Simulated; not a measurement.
## Surface bands of Ta(110), 9 layers, H below

Which states of Ta(110), 9 layers, H below live at the surface?

Calculated with an electronic-structure code; plane-wave DFT, PBE, built-in PAW, in the first sound run; inputs show where later runs differ.

### 1. The structure

The cell holds 10 atoms: 9 Ta and 1 H. Cell: a = 2.867 Å, b = 2.867 Å, c = 37.624 Å, α = 90.0°, β = 90.0°, γ = 70.5°. Vacuum lies along c.

### 2. Relaxation

The structure is relaxed first, because levels and dipoles at a surface follow the positions of the outer atoms.

Contents of input.yaml:

```yaml
crystal:
  lattice:
    - [2.3405234457, -1.655, 0.0]
    - [2.3405234457, 1.655, 0.0]
    - [0.0, 0.0, 37.6241875658]
  atoms:
    - { symbol: Ta, position: [0.0, 0.0, 0.2631286053] }
    - { symbol: Ta, position: [0.5, 0.5, 0.3253365518] }
    - { symbol: Ta, position: [0.0, 0.0, 0.3875444982] }
    - { symbol: Ta, position: [0.5, 0.5, 0.4497524447] }
    - { symbol: Ta, position: [0.0, 0.0, 0.5119603912] }
    - { symbol: Ta, position: [0.5, 0.5, 0.5741683376] }
    - { symbol: Ta, position: [0.0, 0.0, 0.6363762841] }
    - { symbol: Ta, position: [0.5, 0.5, 0.6985842305] }
    - { symbol: Ta, position: [0.0, 0.0, 0.760792177] }
    - { symbol: H, position: [0.5, 0.5, 0.239207823] }
kpoints:
  mp_grid: { grid: [14, 14, 1] }
hamiltonian:
  xc: pbe
scf:
  occupations: { method: fermi_dirac, width: 0.1 }
  convergence: { dr2_threshold: 1.0e-08 }
efield:
  axis: 3
  dipole_correction: true
  ramp_position: 0.97
  ramp_width: 0.06
relax:
  f_tol: 0.01
  max_steps: 60
  constraints: [{ sites: [2, 3, 4, 5] }]
output:
  write_potential: true
  write_density: true
  volumetric_format: npy
```

Run with:

```
$ dft run input.yaml --threads 4 --pin off --max-ram 6144MiB --backend cpu --events-out ev --progress --plain --runs-dir out
```

Numbers of over 12 decimals in the logs are rounded to 6 here.

What it wrote:

```text
Engine: dft, aarch64-unknown-linux-gnu
Pseudopotentials: kind: paw
Pseudopotential: Ta, paw, valence charge 13, recommended cutoff 420 eV (normal), Ta.paw
Pseudopotential: H, paw, valence charge 1, recommended cutoff 420 eV (normal), H.paw
Functional definition: PBE
  parameter kappa = 0.804
  parameter beta = 0.066725
  exchange = pbe_x(kappa = kappa, mu = beta*pi^2/3)
  correlation = pbe_c(beta = beta)
Crystal: 10 atoms, lattice volume = 291.480 Å³
Basis set: ecut = 420 eV, 5715 PW (Γ), exchange–correlation on 40×40×512 points (8 copies of the dense FFT grid, shifted against one another)
Bands: 71, of which v1, the nominal top of the filled ones, is band 59 counted from 1 (58 counted from 0)
Symmetry: 4 space group operations
Space group: Cmm2 (ITA 35), of the structure as read, at distance tolerance 6.6e-5 Å
k-points: 57 of 196
Non-local potential: Ta, projectors of the file, l = 0: 3, l = 1: 2, l = 2: 2, l = 3: 1
Non-local potential: H, projectors of the file, l = 0: 2, l = 1: 1
PAW form: soft (Blöchl's): semilocal exchange-correlation on the pseudo side does not see the compensation charge
PAW one-centre angular grid: Ta, 590 points (default); XC on 64 Gauss nodes
PAW one-centre angular grid: H, 110 points (default); XC on 64 Gauss nodes
Initial density: superposition of atomic densities (neutral atoms: chi_scale 0, normalization atom), corrected by the library's trained network
Initial wavefunctions: pseudopotential atomic-orbital guess
Functional: x = pbe(κ = 0.804, μ = 0.219515), c = pbe(β = 0.066725)
SCF iter   1: F=—  HF=-89404.841127 eV  |F-HF|=—  |Δ(HF+E_count)|=         —  Δρ=9.53e-3  dr2=2.39e1  ethr=1.77e-3  p=-0.041 e·Å  D=-2.56e-2 V/Å  ΔV_dip=0.96 eV  dr2_dipole=1.16e1  V_vac-E_F(+/−)=5.26/4.30 eV  ⟨swp⟩=8.3  Hψ=19125  notcnv=0  defer=4
efield: sawtooth ramp at fractional position 0.9700 (set: `efield.ramp_position`, or a place that a band, a saddle search or an elastic batch's reference lends), width 0.0600; the density the first Hamiltonian is built on has a dipole p = -0.041 e·Å; the dipole correction subtracts the counter field D = -2.56e-2 V/Å, which shifts the + side's vacuum level by +0.96 eV against the − side's; the planar-averaged density in the ramp window peaks in size at 2.6e-5 e/Å³
preconditioner: auto → LDOS  [metal: Δε(μ)=0.004 eV  Ē_g=4.165 eV  σ=0.100 eV  W_gap=0.01  n_scr=40 (ndim 8)  ℏωp=14.8 eV  f_vac=0.394  D(μ)=11.21/eV (n_scr^D=90)  β→1.0]
SCF iter   2: F=—  HF=-89404.689956 eV  |F-HF|=—  |Δ(HF+E_count)|=   1.51e-1  Δρ=1.71e-3  dr2=2.82e-1  ethr=1.77e-3  p=-0.037 e·Å  D=-2.31e-2 V/Å  ΔV_dip=0.87 eV  dr2_dipole=2.40e-1  V_vac-E_F(+/−)=4.84/3.97 eV  ⟨swp⟩=2.4  Hψ=4802  notcnv=0  defer=10
SCF iter   3: F=—  HF=-89404.689769 eV  |F-HF|=—  |Δ(HF+E_count)|=   1.87e-4  Δρ=5.23e-4  dr2=7.55e-3  ethr=2.39e-4  p=-0.034 e·Å  D=-2.08e-2 V/Å  ΔV_dip=0.78 eV  dr2_dipole=1.12e-3  V_vac-E_F(+/−)=4.80/4.02 eV  ⟨swp⟩=1.6  Hψ=4070  notcnv=0  defer=17
SCF iter   4: F=—  HF=-89404.689375 eV  |F-HF|=—  |Δ(HF+E_count)|=   3.95e-4  Δρ=1.30e-4  dr2=2.19e-4  ethr=6.40e-6  p=-0.034 e·Å  D=-2.09e-2 V/Å  ΔV_dip=0.78 eV  dr2_dipole=6.87e-5  V_vac-E_F(+/−)=4.79/4.00 eV  ⟨swp⟩=2.1  Hψ=5351  notcnv=0  defer=17
SCF iter   5: F=—  HF=-89404.689392 eV  |F-HF|=—  |Δ(HF+E_count)|=   1.71e-5  Δρ=4.27e-5  dr2=2.57e-5  ethr=1.85e-7  p=-0.033 e·Å  D=-2.07e-2 V/Å  ΔV_dip=0.78 eV  dr2_dipole=8.54e-6  V_vac-E_F(+/−)=4.79/4.01 eV  ⟨swp⟩=2.5  Hψ=6420  notcnv=0  defer=17
SCF iter   6: F=—  HF=-89404.689396 eV  |F-HF|=—  |Δ(HF+E_count)|=   4.67e-6  Δρ=1.40e-5  dr2=2.58e-6  ethr=2.17e-8  p=-0.033 e·Å  D=-2.07e-2 V/Å  ΔV_dip=0.78 eV  dr2_dipole=1.81e-6  V_vac-E_F(+/−)=4.79/4.01 eV  ⟨swp⟩=2.1  Hψ=5558  notcnv=0  defer=17
SCF iter   7: F=—  HF=-89404.688946 eV  |F-HF|=—  |Δ(HF+E_count)|=   4.50e-4  Δρ=4.13e-6  dr2=1.43e-7  ethr=2.18e-9  p=-0.033 e·Å  D=-2.07e-2 V/Å  ΔV_dip=0.78 eV  dr2_dipole=1.31e-15  V_vac-E_F(+/−)=4.79/4.01 eV  ⟨swp⟩=2.1  Hψ=5455  notcnv=0  defer=17
SCF iter   8: F=—  HF=-89404.688946 eV  |F-HF|=—  |Δ(HF+E_count)|=   4.27e-8  Δρ=1.43e-6  dr2=1.84e-8  ethr=8.47e-12  p=-0.033 e·Å  D=-2.07e-2 V/Å  ΔV_dip=0.78 eV  dr2_dipole=2.36e-9  V_vac-E_F(+/−)=4.79/4.01 eV  ⟨swp⟩=11.7  Hψ=32953  notcnv=0
SCF iter   9: F=-89404.688946 eV  HF=-89404.688946 eV  |F-HF|=2.46e-9  |Δ(HF+E_count)|=   1.09e-8  Δρ=4.15e-7  dr2=1.46e-9  ethr=8.47e-12  p=-0.033 e·Å  D=-2.07e-2 V/Å  ΔV_dip=0.78 eV  dr2_dipole=2.29e-11  V_vac-E_F(+/−)=4.79/4.01 eV  ⟨swp⟩=10.2  Hψ=27806  notcnv=0
SCF 1 converged in 9 iterations: F = -89404.688946 eV  dr2 = 1.46e-9
  greatest PAW one-centre occupation: 0.999 electrons in one spin orbital (limit 2), on the Ta atom at site 3 (counted from 0), in its partial waves of l = 0
relax step   1: F+E_penalty+E_count = -89404.68894617 eV  Δ(F+E_penalty+E_count) = +0.000e0 eV  max|allowed force component| = 5.829e-1 eV/Å  Δτ_max = 0.0000 Å  (9 SCF iters, accepted)
Initial density: handed on by an earlier stage of this run
Initial wavefunctions: those handed on with the density
iter 1 solved again at ethr=2.64e-3 eV; its pass at ethr=3.10e-3 eV (dr2=3.12e0 eV) is discarded
SCF iter   1: F=—  HF=-89404.825076 eV  |F-HF|=—  |Δ(HF+E_count)|=         —  Δρ=9.56e-3  dr2=3.48e0  ethr=2.64e-3  p=-0.033 e·Å  D=-2.07e-2 V/Å  ΔV_dip=0.78 eV  dr2_dipole=1.69e0  V_vac-E_F(+/−)=4.78/4.00 eV  ⟨swp⟩=1.0  Hψ=13699  notcnv=0  defer=26
efield: sawtooth ramp at fractional position 0.9700 (set: `efield.ramp_position`, or a place that a band, a saddle search or an elastic batch's reference lends), width 0.0600; the density the first Hamiltonian is built on has a dipole p = -0.033 e·Å; the dipole correction subtracts the counter field D = -2.07e-2 V/Å, which shifts the + side's vacuum level by +0.78 eV against the − side's; the planar-averaged density in the ramp window peaks in size at 9.7e-6 e/Å³
preconditioner: auto → LDOS  [metal: Δε(μ)=0.023 eV  Ē_g=4.162 eV  σ=0.100 eV  W_gap=0.06  n_scr=40 (ndim 8)  ℏωp=14.8 eV  f_vac=0.397  D(μ)=10.84/eV (n_scr^D=82)  β→1.0]
SCF iter   2: F=—  HF=-89404.726710 eV  |F-HF|=—  |Δ(HF+E_count)|=   9.84e-2  Δρ=4.47e-3  dr2=3.22e-1  ethr=2.64e-3  p=-0.018 e·Å  D=-1.09e-2 V/Å  ΔV_dip=0.41 eV  dr2_dipole=5.96e-2  V_vac-E_F(+/−)=4.54/4.13 eV  ⟨swp⟩=3.4  Hψ=6218  notcnv=0  defer=27
SCF iter   3: F=—  HF=-89404.702359 eV  |F-HF|=—  |Δ(HF+E_count)|=   2.44e-2  Δρ=1.79e-3  dr2=4.29e-2  ethr=2.73e-4  p=-0.024 e·Å  D=-1.51e-2 V/Å  ΔV_dip=0.57 eV  dr2_dipole=3.08e-5  V_vac-E_F(+/−)=4.68/4.11 eV  ⟨swp⟩=2.9  Hψ=8283  notcnv=0  defer=27
[...]
SCF iter   7: F=—  HF=-89404.754336 eV  |F-HF|=—  |Δ(HF+E_count)|=   4.43e-4  Δρ=6.91e-6  dr2=3.64e-7  ethr=6.97e-9  p=-0.028 e·Å  D=-1.75e-2 V/Å  ΔV_dip=0.66 eV  dr2_dipole=1.61e-8  V_vac-E_F(+/−)=4.73/4.07 eV  ⟨swp⟩=2.6  Hψ=7572  notcnv=0  defer=29
SCF iter   8: F=—  HF=-89404.754336 eV  |F-HF|=—  |Δ(HF+E_count)|=   4.94e-8  Δρ=2.42e-6  dr2=4.92e-8  ethr=3.09e-10  p=-0.028 e·Å  D=-1.75e-2 V/Å  ΔV_dip=0.66 eV  dr2_dipole=4.60e-9  V_vac-E_F(+/−)=4.73/4.07 eV  ⟨swp⟩=2.6  Hψ=6438  notcnv=0  defer=29
SCF iter   9: F=-89404.754336 eV  HF=-89404.754336 eV  |F-HF|=1.91e-9  |Δ(HF+E_count)|=   3.15e-8  Δρ=6.87e-7  dr2=3.97e-9  ethr=8.47e-12  p=-0.028 e·Å  D=-1.75e-2 V/Å  ΔV_dip=0.66 eV  dr2_dipole=3.88e-14  V_vac-E_F(+/−)=4.73/4.07 eV  ⟨swp⟩=10.9  Hψ=30622  notcnv=0
SCF 3 converged in 9 iterations: F = -89404.754336 eV  dr2 = 3.97e-9
relax step   3: F+E_penalty+E_count = -89404.75433583 eV  Δ(F+E_penalty+E_count) = -5.892e-2 eV  max|allowed force component| = 7.659e-2 eV/Å  Δτ_max = 0.0568 Å  (9 SCF iters, accepted)
SCF iter   1: F=—  HF=-89404.756087 eV  |F-HF|=—  |Δ(HF+E_count)|=         —  Δρ=7.54e-4  dr2=1.68e-2  ethr=2.52e-4  p=-0.028 e·Å  D=-1.75e-2 V/Å  ΔV_dip=0.66 eV  dr2_dipole=1.41e-5  V_vac-E_F(+/−)=4.73/4.07 eV  ⟨swp⟩=2.1  Hψ=5602  notcnv=0  defer=29
efield: sawtooth ramp at fractional position 0.9700 (set: `efield.ramp_position`, or a place that a band, a saddle search or an elastic batch's reference lends), width 0.0600; the density the first Hamiltonian is built on has a dipole p = -0.028 e·Å; the dipole correction subtracts the counter field D = -1.75e-2 V/Å, which shifts the + side's vacuum level by +0.66 eV against the − side's; the planar-averaged density in the ramp window peaks in size at 4.2e-6 e/Å³
preconditioner: auto → LDOS  [metal: Δε(μ)=0.011 eV  Ē_g=4.136 eV  σ=0.100 eV  W_gap=0.03  n_scr=40 (ndim 8)  ℏωp=14.8 eV  f_vac=0.395  D(μ)=10.94/eV (n_scr^D=90)  β→1.0]
SCF iter   2: F=—  HF=-89404.755717 eV  |F-HF|=—  |Δ(HF+E_count)|=   3.70e-4  Δρ=3.57e-4  dr2=2.19e-3  ethr=1.42e-5  p=-0.029 e·Å  D=-1.80e-2 V/Å  ΔV_dip=0.68 eV  dr2_dipole=2.46e-4  V_vac-E_F(+/−)=4.75/4.07 eV  ⟨swp⟩=2.0  Hψ=5840  notcnv=0  defer=29
SCF iter   3: F=—  HF=-89404.755560 eV  |F-HF|=—  |Δ(HF+E_count)|=   1.57e-4  Δρ=1.30e-4  dr2=2.52e-4  ethr=1.86e-6  p=-0.028 e·Å  D=-1.75e-2 V/Å  ΔV_dip=0.66 eV  dr2_dipole=8.98e-5  V_vac-E_F(+/−)=4.74/4.08 eV  ⟨swp⟩=2.0  Hψ=6935  notcnv=0  defer=29
SCF iter   4: F=—  HF=-89404.755525 eV  |F-HF|=—  |Δ(HF+E_count)|=   3.47e-5  Δρ=2.68e-5  dr2=1.16e-5  ethr=2.13e-7  p=-0.028 e·Å  D=-1.76e-2 V/Å  ΔV_dip=0.66 eV  dr2_dipole=6.90e-6  V_vac-E_F(+/−)=4.74/4.08 eV  ⟨swp⟩=2.2  Hψ=6274  notcnv=0  defer=29
SCF iter   5: F=—  HF=-89404.755529 eV  |F-HF|=—  |Δ(HF+E_count)|=   3.70e-6  Δρ=9.15e-6  dr2=7.58e-7  ethr=9.83e-9  p=-0.028 e·Å  D=-1.76e-2 V/Å  ΔV_dip=0.66 eV  dr2_dipole=1.88e-7  V_vac-E_F(+/−)=4.74/4.08 eV  ⟨swp⟩=2.0  Hψ=5636  notcnv=0  defer=29
SCF iter   6: F=—  HF=-89404.755085 eV  |F-HF|=—  |Δ(HF+E_count)|=   4.44e-4  Δρ=3.48e-6  dr2=4.38e-8  ethr=6.42e-10  p=-0.028 e·Å  D=-1.76e-2 V/Å  ΔV_dip=0.66 eV  dr2_dipole=2.02e-9  V_vac-E_F(+/−)=4.74/4.08 eV  ⟨swp⟩=2.1  Hψ=6296  notcnv=0  defer=29
SCF iter   7: F=-89404.755085 eV  HF=-89404.755085 eV  |F-HF|=4.37e-9  |Δ(HF+E_count)|=   7.09e-8  Δρ=1.07e-6  dr2=5.85e-9  ethr=8.47e-12  p=-0.028 e·Å  D=-1.76e-2 V/Å  ΔV_dip=0.66 eV  dr2_dipole=2.24e-10  V_vac-E_F(+/−)=4.74/4.08 eV  ⟨swp⟩=11.4  Hψ=31973  notcnv=0
SCF 4 converged in 7 iterations: F = -89404.755085 eV  dr2 = 5.85e-9
  greatest PAW one-centre occupation: 0.999 electrons in one spin orbital (limit 2), on the Ta atom at site 8 (counted from 0), in its partial waves of l = 0
relax step   4: F+E_penalty+E_count = -89404.75508527 eV  Δ(F+E_penalty+E_count) = -7.494e-4 eV  max|allowed force component| = 7.958e-3 eV/Å  Δτ_max = 0.0121 Å  (7 SCF iters, accepted)
NSCF: frozen V_eff on 57 k-points
the band table was solved once a step of the walk had ended and its energy, with any forces and stress, was formed, with the checks that follow a solve (20756 applications of the Hamiltonian). They found nothing against the state; the energy, forces and stress were not computed again (output.eigenvalues in the input reference)
WARN: The output density's exchange-correlation potential varies sharply where the density is thin. Do not read a vacuum level from v_tot or v_xc, or from such a field of the output density. On a cell that repeats whose density bears no net charge and no dipole along the vacuum's axis use v_es (v_loc + v_h of the components); under efield.dipole_correction with no amplitude use v_es + v_field, which holds any externa [...]
SCF converged after 7 iterations
Free energy (F): -89404.755085 eV
Harris-Foulkes:  -89404.755085 eV  (|F-HF|=4.37e-9)
Internal energy: -89404.389206 eV  (E = F + TS)
E sigma→0 (E₀):  -89404.572146 eV
Entropy (-TS):   -0.365879 eV (-36.588 meV/atom)
Fermi energy:    8.611314 eV
Dipole field:    D = -0.017589 V/Å  (p = -0.028333 e·Å, saw-weighted, corrected)
Work function:   Φ+ = 4.7393 eV   Φ− = 4.0775 eV
Levels:          The Fermi level and band energies are counted from a zero that moves with the ramp; work functions are not
--- Per-component energies (eV) ---
  E_band       = -2112.489831
  E_kinetic    = 3302.912803
  E_local      = -200559.795805  (includes V_loc(G=0)·N_el)
  E_nonlocal   = 134.813199
  E_hartree    = 98935.209181
  E_xc         = -1972.487062
  E_vxc        = -1844.513513  (∫ρ·V_xc dr)
  E_paw        = -75569.963329  (= ΣΔE_a)
  E_vpaw       = -1017.071730  (= ΣTr[D̂ρ^β])
  E_aug_tail   = 0.000138  (compensation charges beyond the density's cutoff)
  E_efield     = 0.000249  (sawtooth field / dipole correction)
  E_vefield    = 0.748767  (∫n·V_field dr)
  E_ewald      = 86324.921421
  E_smearing   = -0.365879  (= −TS)
  E_closure    = 0.000000  (closes the sum)
  Σ components = -89404.755085   (vs F -89404.755085, Δ=0.00e0)
--- Forces (eV/Å), atoms counted from 1 ---
  atom   1  Ta     0.00000000     0.00000000    -0.00795817
  atom   2  Ta     0.00000000     0.00000000     0.00591170
  atom   3  Ta     0.00000000     0.00000000    -0.09913082
  atom   4  Ta     0.00000000     0.00000000     0.01122920
  atom   5  Ta     0.00000000     0.00000000     0.00225102
  atom   6  Ta     0.00000000     0.00000000     0.08519639
  atom   7  Ta     0.00000000     0.00000000     0.00497703
  atom   8  Ta     0.00000000     0.00000000    -0.00269660
  atom   9  Ta     0.00000000     0.00000000     0.00131253
  atom  10  H      0.00000000     0.00000000    -0.00109986
  max |Σ_I F_I| component: 7.58e-6 eV/Å
--- Band table (eV; the first three rows and the last of 57) ---
  k-point 0: bands = [... 55 lower, 8.7061, 8.7918, 8.9986, 9.0210, 9.1624, 9.2422, 9.2907, 9.4255, ... 8 higher]
  k-point 1: bands = [... 55 lower, 8.6252, 8.6979, 8.8728, 8.9772, 9.0961, 9.1588, 9.2496, 9.3685, ... 8 higher]
  k-point 2: bands = [... 55 lower, 8.3229, 8.4999, 8.6874, 8.7278, 8.7655, 8.9159, 9.0185, 9.1069, ... 8 higher]
  k-point 56: bands = [... 55 lower, 8.6978, 9.2754, 9.3958, 9.6639, 10.2526, 10.3179, 10.4387, 10.7192, ... 8 higher]
--- Relaxed structure (4 steps of the walk, 4 accepted, 0 SCFs on fresh bases) ---
  F+E_penalty+E_count = -89404.75508527 eV   max|allowed force component| = 7.958e-3 eV/Å
  atoms:
    - { symbol: Ta, position: [0.0, 0.0, 0.263022] }
    - { symbol: Ta, position: [0.5, 0.5, 0.325329] }
    - { symbol: Ta, position: [0.0, 0.0, 0.387544] }
    - { symbol: Ta, position: [0.5, 0.5, 0.4497524447] }
    - { symbol: Ta, position: [0.0, 0.0, 0.5119603912] }
    - { symbol: Ta, position: [0.5, 0.5, 0.5741683376] }
    - { symbol: Ta, position: [0.0, 0.0, 0.636812] }
    - { symbol: Ta, position: [0.5, 0.5, 0.699420] }
    - { symbol: Ta, position: [0.0, 0.0, 0.759363] }
    - { symbol: H, position: [0.5, 0.5, 0.234839] }
```

Wall time 2.9 min (4 threads of Arm Neoverse V1, shared host); peak memory 1.2 GiB.

The steps of the relaxation:

```
step  energy less that of the first step (eV)  largest force component (eV/Å)
   1                                   0.0000                          0.5829
   2                                  -0.0065                          0.8175
   3                                  -0.0654                          0.0766
   4                                  -0.0661                          0.0080
```

The run keeps the 4 symmetry operations that it works with, so distortions that break them were not tested.

The atoms that moved most (Å):

```
atom     dx     dy      dz  length
 H10  0.000  0.000  -0.164   0.164
 Ta9  0.000  0.000  -0.054   0.054
 Ta8  0.000  0.000   0.031   0.031
 Ta7  0.000  0.000   0.016   0.016
```

This step gave:

| Quantity | Value |
| --- | --- |
| energy at zero smearing | -89404.5721 eV |
| work function, upper face | 4.739 eV |
| work function, lower face | 4.077 eV |
| dipole along the normal | -0.02833 e·Å |
| step between the vacuum levels | 0.6618 eV |

The relaxation took 4 steps and lowered the energy by 0.066 eV; the largest force on the free atoms ends at 0.0080 eV/Å.

The work function of the upper face is 4.74 eV.

(Part 1 of 3 ends here.)

[Logs are printed without paths, hosts, clocks, repeated set-up lines and the standing remarks that a program may print on its own settings, such as how far it seeks lower states.]

[Hosts, paths, dates, database ids (printed as entryN), source tags and the programs' standing remarks are cut or masked in the printed files.]

[Maps of the electrostatic potential energy from the program leave out the sawtooth potential of an applied field or a dipole correction, so their vacuum need not be flat; planar profiles and work functions include it.]
